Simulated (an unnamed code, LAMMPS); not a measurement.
# How settings change the result for liquid Cu47Zr53 (at. %) at 1980 K (62 atoms), part 2 of 2

One fixed geometry of liquid Cu47Zr53 (at. %) at 1980 K (62 atoms) is solved on a ladder of settings. A setting counts as converged where the r.m.s. difference of forces stays under 1 % of the r.m.s. force.

unnamed code; Kohn-Sham DFT, PBE, PAW (set soft_2), plane waves.

The cell: 29 Cu and 33 Zr. The starting topology of bonds comes from the classical model.

So far. Step 4 (Dispersion D3(BJ)+ATM): Forces differ from the reference by 7.2 meV/Å r.m.s., 0.64 % of their size; the pressure by -3.3 GPa.

### Step 5. Support functions medium

With localised support functions most steps grow linearly with size, though the diagonalisation grows faster unless the density matrix is cut; this run measures error and cost at this size. The level medium gives here a grid of 48×48×48 points and a radius of 4.05 Å.

This step: Kohn-Sham DFT, PBE, PAW (set soft_2), localised support functions (medium) (unnamed code).

The input, input.yaml:

```yaml
crystal:
  lattice:
    - [10.76732, 0.0, 0.0]
    - [0.0, 10.76732, 0.0]
    - [0.0, 0.0, 10.76732]
  atoms:
    [... the 62 atom lines of step 3 ...]
kpoints:
  mp_grid: { grid: [2, 2, 2] }
hamiltonian:
  xc: pbe
scf:
  occupations: { method: fermi_dirac, width: 0.1 }
  eigensolver: { kind: { support_functions: { accuracy: medium } } }
  max_iter: 150
output:
  forces: true
  stress: true
```

On the command line:

```
$ dft run input.yaml --threads 4 --pin off --max-ram 8192MiB --backend cpu --events-out ev --progress --plain --runs-dir out
```

Numbers of over 12 decimals in the logs are rounded to 6 here.

Log:

```text
Warning: scf.eigensolver.kind.support_functions: disabling space-group detection — the functions' gradient is summed over unrotated k-points, so no spatial operation reduces the k-mesh or symmetrises the density; time reversal is kept, so that k and −k are solved as one point where they differ and the mesh holds both, and exact exchange and, on two spinor components, a DFT+U term hold to it where the run has them: [...]
settings of this run that can trade accuracy for cost: scf.eigensolver.kind.support_functions [...]
[...]
Crystal: 62 atoms, lattice volume = 1248.311 Å³
Basis set: ecut = 420 eV, 24303 PW (Γ), exchange–correlation on 144×144×144 points (8 copies of the dense FFT grid, shifted against one another)
Bands: 569, of which v1, the nominal top of the filled ones, is band 474 counted from 1 (473 counted from 0)
Symmetry: 1 space group operations
k-points: 8
[...]
Eigensolver: Support functions (medium, 48×48×48 points, laid for a spacing of at most 0.228497 Å, radius 4.052166 Å, 2 species' potentials softened for the grid, 2 wholly corrected for its errors in the mean over positions, 2 with the egg-box correction, energy correction by stochastic trace)
[...]
SCF iter   1: F=—  HF=-330788.650067 eV  |F-HF|=—  |Δ(HF+E_count)|=         —  Δρ=1.06e0  dr2=2.20e4  ethr=1.00e-1
[...]
SCF iter  34: F=-330176.240491 eV  HF=-330176.240492 eV  |F-HF|=1.18e-6  |Δ(HF+E_count)|=   2.38e-3  Δρ=1.03e-5  dr2=9.83e-7  ethr=5.56e-10
SCF 1 converged in 34 iterations: F = -330176.288409 eV  dr2 = 9.83e-7
[...]
SCF converged after 34 iterations
Stability not checked: this state was not tested for a lower state beside it, because the mixer in use, unlike msr1, does not test its closes by its own steps (another_mixer; see scf.mixing.algorithm and scf.lower_state_search)
Free energy (F): -330176.288409 eV
[...]
Internal energy: -330174.095690 eV  (E = F + TS)
E sigma→0 (E₀):  -330175.192050 eV
Entropy (-TS):   -2.192719 eV (-35.366 meV/atom)
Fermi energy:    12.819790 eV
[...]
--- Forces (eV/Å), atoms counted from 1 ---
  atom   1  Cu    -3.09446711     0.20249660     0.10889100
  atom   2  Cu     0.42046511     0.21409816     0.32535190
  atom   3  Cu    -1.31079331     0.12736302    -1.14675556
  atom   4  Cu    -0.36707793    -0.14230312    -0.16938062
  atom   5  Cu     3.63296720     1.27054236    -0.31289303
  atom   6  Cu     2.09430226     0.65967060     2.22777976
  atom   7  Cu     0.72219218     1.08534337     0.89898843
  atom   8  Cu    -0.16211898     0.09632348    -0.29358882
  atom   9  Cu     0.18650059    -0.44106486    -0.80255267
  atom  10  Cu     0.98906483    -0.52712441     0.05003892
  atom  11  Cu     0.10655505     1.04496672     0.76664926
  atom  12  Cu     0.08836159     0.00846419     3.02228503
  atom  13  Cu    -0.00952236    -0.90437588     0.95924704
  atom  14  Cu    -1.23520581     0.30124897    -1.61293106
[...]
atom  61  Zr     0.69291661     0.59471780    -0.05541190
  atom  62  Zr     0.08120032    -2.43101005     1.20595733
  max |Σ_I F_I| component: 5.13e-3 eV/Å
--- Stress (GPa, compression-positive) ---
       -1.202210       0.107142       0.452644
        0.107140      -0.691153       2.065936
        0.452643       2.065937      -2.789808
  P = ⅓ Tr σ = -1.5611 GPa (-15.611 kbar)
--- Band table (eV; the first three rows and the last of 8) ---
[...]
guard bands above this table: 62 of the run's 569 bands (output.publish_guard_bands: true publishes all)
[...]
```

Run time: 4.4 min. Hardware: 4 threads of Intel Xeon 6975P-C (Granite Rapids), shared host; peak memory 3.1 GiB; 17 min of CPU time.

The program notes that the band table was not solved further than the SCF left it and it switched symmetry off.

Keys that differ from the reference: support_functions.accuracy = "medium" and scf.max_iter = 150.

Forces differ from the reference by 1.1 meV/Å r.m.s., 0.100 % of their size, well within a tolerance of 1 %; the energy by -1.6 meV/atom. It took 4.4 min and 34 cycles; the reference's time can't be set against it, since the two runs asked for unlike analyses.

### Step 6. Γ point alone

Γ alone is the cheapest sampling; it is sound only if the cell is large enough.

This step: Kohn-Sham DFT, PBE, PAW (set soft_2), plane waves (unnamed code).

input.yaml, the sections that differ from step 5:

```yaml
kpoints:
  mp_grid: { grid: [1, 1, 1] }
scf:
  occupations: { method: fermi_dirac, width: 0.1 }
output:
  forces: true
  stress: true
  populations: true
  dos:
    method: { smearing: { sigma: 0.1 } }
    de: 0.1
    projected: { site_lists: { Cu: [Cu], Zr: [Zr] } }
  eigenvalues: true
# crystal, hamiltonian: as in step 5
```

Log:

```text
[...]
Crystal: 62 atoms, lattice volume = 1248.311 Å³
Basis set: ecut = 420 eV, 24303 PW (Γ), exchange–correlation on 144×144×144 points (8 copies of the dense FFT grid, shifted against one another)
Bands: 569, of which v1, the nominal top of the filled ones, is band 474 counted from 1 (473 counted from 0)
Symmetry: 1 space group operations
[...]
k-points: 1
[...]
SCF iter   1: F=—  HF=-330175.974814 eV  |F-HF|=—  |Δ(HF+E_count)|=         —  Δρ=7.03e-3  dr2=2.11e0  ethr=1.77e-3  ⟨swp⟩=5.0  Hψ=1767  notcnv=0
[...]
SCF iter  13: F=-330175.825941 eV  HF=-330175.825941 eV  |F-HF|=6.52e-9  |Δ(HF+E_count)|=   1.68e-8  Δρ=6.41e-7  dr2=1.25e-8  ethr=1.06e-11  ⟨swp⟩=3.0  Hψ=1514  notcnv=0
SCF 1 converged in 13 iterations: F = -330175.825941 eV  dr2 = 1.25e-8
[...]
SCF converged after 13 iterations
Free energy (F): -330175.825941 eV
[...]
Internal energy: -330173.536666 eV  (E = F + TS)
E sigma→0 (E₀):  -330174.681304 eV
Entropy (-TS):   -2.289276 eV (-36.924 meV/atom)
Fermi energy:    12.815874 eV
[...]
--- Forces (eV/Å), atoms counted from 1 ---
  atom   1  Cu    -3.05543067     0.19050914     0.17440382
  atom   2  Cu     0.42161149     0.20517711     0.41841012
  atom   3  Cu    -1.31553207     0.10373596    -1.12840532
  atom   4  Cu    -0.38624167    -0.16114795    -0.16923760
  atom   5  Cu     3.47926942     1.32492275    -0.33660175
  atom   6  Cu     2.04798776     0.70950637     2.19879357
  atom   7  Cu     0.72284840     1.05321608     0.91444391
  atom   8  Cu    -0.19502504     0.17343467    -0.33679642
  atom   9  Cu     0.22805495    -0.39407037    -0.81018831
  atom  10  Cu     0.91146582    -0.46839826     0.03772698
  atom  11  Cu     0.06502271     0.96845039     0.70524565
  atom  12  Cu     0.05749462     0.07461455     3.06423415
  atom  13  Cu    -0.09039784    -0.91335238     1.04707748
  atom  14  Cu    -1.23177540     0.26857908    -1.64502624
[...]
atom  61  Zr     0.69170308     0.51885119    -0.12241051
  atom  62  Zr     0.12765555    -2.24341421     1.21925279
  max |Σ_I F_I| component: 1.86e-5 eV/Å
--- Stress (GPa, compression-positive) ---
       -1.308977       0.122801       0.530657
        0.122801      -0.732265       1.969904
        0.530657       1.969904      -2.688933
  P = ⅓ Tr σ = -1.5767 GPa (-15.767 kbar)
--- Band table (eV) ---
[...]
--- Löwdin populations: 62 sites ---
  site symbol       q [e]
     0     Cu     18.6477
     1     Cu     18.7650
     2     Cu     18.6849
[...]
61     Zr     12.2002
  spilling = 0.007860 (of n_electrons = 947.000000)
```

Run time: 15 s. Hardware: 4 threads; peak memory 2.3 GiB.

Forces differ from the reference by 91 meV/Å r.m.s., 8.1 % of their size, far over a tolerance of 1 %; the energy by +5.9 meV/atom. The setting is coarser than the default on purpose.

### Step 7. Cost against change

Each row is set against the plane-wave reference (Kohn-Sham DFT, PBE, PAW (set soft_2), plane waves; r.m.s. force component 1.12 eV/Å). Energies are set beside the reference only for runs with its functional, potentials and electron count. Times are for 4 threads of Intel Xeon 6975P-C (Granite Rapids), shared host. The reference's time includes the DOS and grids, which some other runs skip.

```tsv
run	Δ force, r.m.s. (meV/Å)	share of r.m.s. force (%)	Δ energy (meV/atom)	Δ pressure (GPa)	cycles	time	host memory (GiB)
reference	-	-	-	-	12	2.8 min	6.2
dispersion D3(BJ)+ATM	7.15	0.636	-	-3.28	12	2.7 min	6.2
support functions medium	1.12	0.0999	-1.58	0.0113	34	4.4 min	3.1
Γ point alone	90.9	8.09	5.88	-0.0044	13	15 s	2.3
```

### Step 8. What the reference run shows

The comparisons rest on this run, so its electronic structure is set out here.

Neighbours are counted within 3.83 Å (Zr-Zr), 3.83 Å (Zr-Cu), 3.12 Å (Cu-Cu), cutoffs set anew for this text.

Length of the force by element and coordination:

```tsv
element	coordination	atoms	mean length of the force (eV/Å)	spread	least	most
Cu	all	29	1.81	1.22	0.261	4.51
Cu	7	1	0.935	0	0.935	0.935
Cu	8	2	0.648	0.126	0.522	0.773
Cu	9	9	2.57	1.37	0.261	4.51
Cu	10	15	1.68	1.01	0.429	3.86
Cu	11	1	1.59	0	1.59	1.59
Cu	12	1	0.349	0	0.349	0.349
Zr	all	33	1.45	0.897	0.467	5.35
Zr	10	5	1.20	0.242	0.856	1.50
Zr	11	4	1.57	0.447	1.06	2.24
Zr	12	11	1.81	1.37	0.601	5.35
Zr	13	9	1.15	0.472	0.467	1.92
Zr	14	2	1.36	0.237	1.13	1.60
Zr	15	2	1.35	0.214	1.14	1.57
```

Density of states as counts of states in windows of 1 eV (from the Fermi level), total and the larger projections:

```tsv
from (eV)	to (eV)	total	Cu d	Zr d	Zr s	Cu s
-18	-7	0.0	0.0	0.0	0.0	0.0
-7	-6	3.5	0.2	0.1	1.2	1.9
-6	-5	10.1	1.0	0.8	3.0	5.0
-5	-4	47.1	29.7	6.0	4.0	6.9
-4	-3	158.2	132.4	14.2	5.4	5.1
-3	-2	118.7	98.3	10.8	4.9	3.7
-2	-1	46.6	12.2	24.1	5.5	2.9
-1	0	63.8	6.1	47.0	4.1	2.3
0	1	62.9	3.9	48.8	2.9	2.0
1	2	53.8	2.3	42.5	2.3	1.7
```

Between -26 and -18 eV lie 2 more states.

The stored curve holds about 450 of the 947 electrons; the rest, give or take the few that broadening carries across the Fermi level, lie in deeper levels below its range.

The levels nearest the highest filled one (over half full), pooled over k-points and spins:

```tsv
level less the highest filled one (eV)	occupation
-0.0179	1.11
-0.0127	1.08
-0.0098	1.07
-0.0012	1.03
-9.0e-4	1.02
0	1.02
0.0057	0.991
0.0071	0.984
0.0123	0.958
0.0185	0.928
0.0277	0.882
0.0305	0.868
```

Valence density in the ac plane at fractional y = 0.184, with atoms of Cu and Zr within 0.2 Å of it. It is the smooth field of the valence electrons, not physical close to the nuclei.

Ten steps, logarithmic in the rise over the least value, from '0' (0 e/Å³) to '9' (40 e/Å³), each cell a mean:
```
221100111123320000010000000001
221101221000000000000000000001
110001221000000000000000000000
000000110000000000000000000000
000000000000000000000111000110
000000000000000000002442113552
100000000000000000013664126995
100000000000000000002453125985
100000000000000000000111012332
000000001332000111000000000110
000000013664101365300000011000
000000013553101587410000232100
001232111121001354200001233200
003697310000000011000000222100
003798410000000000000000010000
001454200000000001221000000000
000111000112100024454200000000
001332100122100024544200000000
013454200011100013443100011000
024554210000000001221000233310
012443100001100000000001355431
001111000135531000000001355431
000000000159962000000001234310
111000000158851000000000011111
```
Columns run along a (10.8 Å), rows up along c (10.8 Å). Atoms in or near the plane, at fractional coordinates: Cu at (0.39, 0.04), Cu at (0.92, 0.70), Cu at (0.14, 0.40), Zr at (0.63, 0.26), Zr at (0.87, 0.12).

Electrostatic potential energy in the ac plane at fractional y = 0.184, with atoms of Cu and Zr within 0.2 Å of it. With pseudopotentials it is smooth inside the atoms' cores, unlike the true potential.

Values in eV, 13 rows by 16 columns, each cell a mean:
```
 -7   6  10   3   5   7   1  11  13  10   9  11  12  13  14   8
 10  12   9  -2   2  12  14  12  11  12  14  13  12  13  15  13
 15  16  14  11  12  13  12  10   8  12  13   5   8  13   6   8
  9  14  14  15  16  16  15  14  13  14   6 -29 -17   1 -35 -31
 10   9  10  14  14  12  15  16  15  15  13   0   5   8 -16 -12
 14  11  11  13  -6 -27   1  12 -10 -10  12  15  12   7   9  13
 15  10   2  10   2 -14   6  10 -24 -24   9  14   3 -18  -7  11
 14 -16 -41 -11  13  14  15  15  11   9  12  13   7  -5   1  12
 14  -1 -18   3  14  10  11  14   9 -11 -17   5  13  13  14  16
 10  -9 -19   3  12   0   1  12   2 -38 -43  -9  13  13  13  14
  4 -33 -43 -12  12  12  12  15  11  -6 -11   6   7 -15 -17   5
 10  -1  -8   7  14   2 -13   6  15  13  12  13   1 -40 -41  -3
 10  12  13  13  12 -19 -41 -11  13  10   8  12  10  -4  -5   8
```
Columns run along a (10.8 Å; values clipped at the 3rd and 97th percentile), rows up along c (10.8 Å). Atoms in or near the plane, at fractional coordinates: Cu at (0.39, 0.04), Cu at (0.92, 0.70), Cu at (0.14, 0.40), Zr at (0.63, 0.26), Zr at (0.87, 0.12).

Within 0.4 eV of the Fermi level the largest share is Zr d (82 % of the projected weight).

### Step 9. Distances and neighbours

These statistics describe the geometry on which the runs were made.

Density 6.46 g/cm³, 20.13 Å³ an atom.

Pair distribution functions g(r), in bins of 0.1 Å:

```tsv
r (Å)	total	Zr-Zr	Zr-Cu	Cu-Cu
1.95	0.00	0.00	0.00	0.00
2.05	0.25	0.00	0.00	1.12
2.15	0.22	0.00	0.22	0.50
2.25	0.51	0.00	0.61	0.93
2.35	0.19	0.00	0.19	0.44
2.45	1.03	0.30	1.20	1.57
2.55	0.79	0.00	0.80	1.81
2.65	1.78	0.00	2.53	2.37
2.75	1.99	0.47	2.77	2.18
2.85	2.04	0.67	2.57	2.62
2.95	2.56	2.52	3.36	0.80
3.05	2.05	2.55	2.56	0.25
3.15	1.51	2.56	1.47	0.23
3.25	1.32	1.91	1.28	0.68
3.35	1.42	2.28	1.56	0.00
3.45	0.78	1.22	0.61	0.59
3.55	0.57	1.16	0.33	0.38
3.65	0.78	1.23	0.47	0.89
3.75	0.66	1.17	0.52	0.33
3.85	0.38	0.61	0.21	0.48
3.95	0.90	1.05	0.67	1.22
4.05	0.63	0.45	0.63	0.87
4.15	0.78	1.06	0.43	1.24
4.25	0.63	0.40	0.52	1.18
4.35	0.90	0.77	0.99	0.87
4.45	0.86	0.83	0.89	0.83
4.55	0.93	0.71	0.95	1.15
4.65	0.86	0.59	0.72	1.54
4.75	1.22	0.89	1.01	2.10
4.85	1.19	1.16	1.15	1.31
4.95	0.87	0.59	0.94	1.06
5.05	1.14	0.86	0.98	1.85
5.15	0.99	1.17	1.02	0.71
5.25	0.84	1.06	0.72	0.86
5.35	1.17	1.02	1.53	0.58
```

Bonds by pair of elements; cutoffs follow the first minimum of g(r), held within bounds set by covalent radii, and pairs that aren't listed don't count as bonded (cutoffs were set anew for this text, so counts can differ from the run's own analysis):

```tsv
pair A-B	cutoff (Å)	bonds	mean length (Å)	spread (Å)	shortest (Å)	B about A	A about B
Zr-Zr	3.83	104	3.28	0.279	2.50	6.30	6.30
Zr-Cu	3.83	193	3.01	0.342	2.16	5.85	6.66
Cu-Cu	3.12	42	2.64	0.248	2.03	2.90	2.90
```

How many atoms have how many bonded neighbours:

```tsv
element	mean	7	8	9	10	11	12	13	14	15
Cu	9.55	1	2	9	15	1	1	0	0	0
Zr	12.2	0	0	0	5	4	11	9	2	2
```

Bond length by coordination (bonds to H left out):

```tsv
element	coordination	atoms	mean bond length (Å)
Cu	7	1	2.84
Cu	8	2	2.87
Cu	9	9	2.83
Cu	10	15	2.93
Cu	11	1	2.96
Cu	12	1	3.02
Zr	10	5	3.12
Zr	11	4	3.06
Zr	12	11	3.11
Zr	13	9	3.20
Zr	14	2	3.24
Zr	15	2	3.26
```

With the cutoffs above, 52 % of Cu atoms have 10 and 33 % of Zr atoms have 12 bonded neighbours.

The surroundings of Cu9, which has 7 bonded neighbours where the commonest count for Cu is 10, nearest first, numbered as they follow in the input and with coordinates relative to it.

```tsv
atom	x	y	z	distance (Å)	bonds	Fx	Fy	Fz (eV/Å)
Cu9	0.00	0.00	0.00	0.00	7	0.19	-0.44	-0.80
Cu1	0.51	2.36	0.60	2.49	10	-3.09	0.20	0.11
Zr50	-1.82	0.69	1.67	2.57	11	-1.05	-0.12	-0.05
Cu2	-1.38	1.56	-1.56	2.60	10	0.42	0.21	0.33
Zr30	2.11	-1.09	-1.42	2.76	13	0.43	-0.14	0.10
Zr39	1.02	0.57	2.57	2.82	12	0.42	1.45	-0.27
Cu21	-1.64	-1.22	-2.00	2.86	9	1.72	-0.35	0.18
Cu10	2.60	1.83	0.45	3.21	10	0.99	-0.53	0.05
```

The column of bonds counts only the pairs Zr-Zr within 3.83 Å, Zr-Cu within 3.83 Å, Cu-Cu within 3.12 Å; other neighbours, such as metal atoms beside each other in a compound, aren't counted, and periodic images can show an atom twice.

### Step 10. Results

```yaml
free_energy_per_atom: -5325.4224 eV/atom
pressure: -1.572 GPa
r_m_s_force_component: 1.124 eV/Å
wall_time_of_the_4_dft_runs: 10 min
```

What this shows: No finished run tests a higher cutoff or a denser k-mesh on its own, so convergence there is open, and in a cell without a clear gap sampling can be the largest error. Of the numerical variants, support functions medium (0.100 %) stays within 1 % of the reference; Γ point alone (8.1 %) lies over 1 %. The change to dispersion D3(BJ)+ATM moves the forces by 7.2 meV/Å r.m.s. (0.64 %). At 62 atoms the run with support functions medium takes roughly 1.6 times the time of plane waves (whose run also made extra analyses, so the like-for-like ratio is larger), in 34 SCF cycles against 12. Differences between support functions and plane waves include what basis error the plane-wave run still has.

213 levels are partly filled, by over 2 % (on the run's k-points), as in a metal. With the cutoffs above, 52 % of Cu atoms have 10 and 33 % of Zr atoms have 12 bonded neighbours.

**Limits.** The force components of 1.1 eV/Å r.m.s. come partly from thermal motion and partly from the difference between the classical potential and DFT. The pressure of -1.6 GPa is that of one thermal frame, in which the classical model's bond lengths enter as well as the volume, without the kinetic term.

[Logs are printed without paths, hosts, clocks, repeated set-up lines and the standing remarks that a program may print on its own settings, such as how far it seeks lower states.]

[Hosts, paths, dates, database ids (printed as entryN), source tags and the programs' standing remarks are cut or masked in the printed files.]
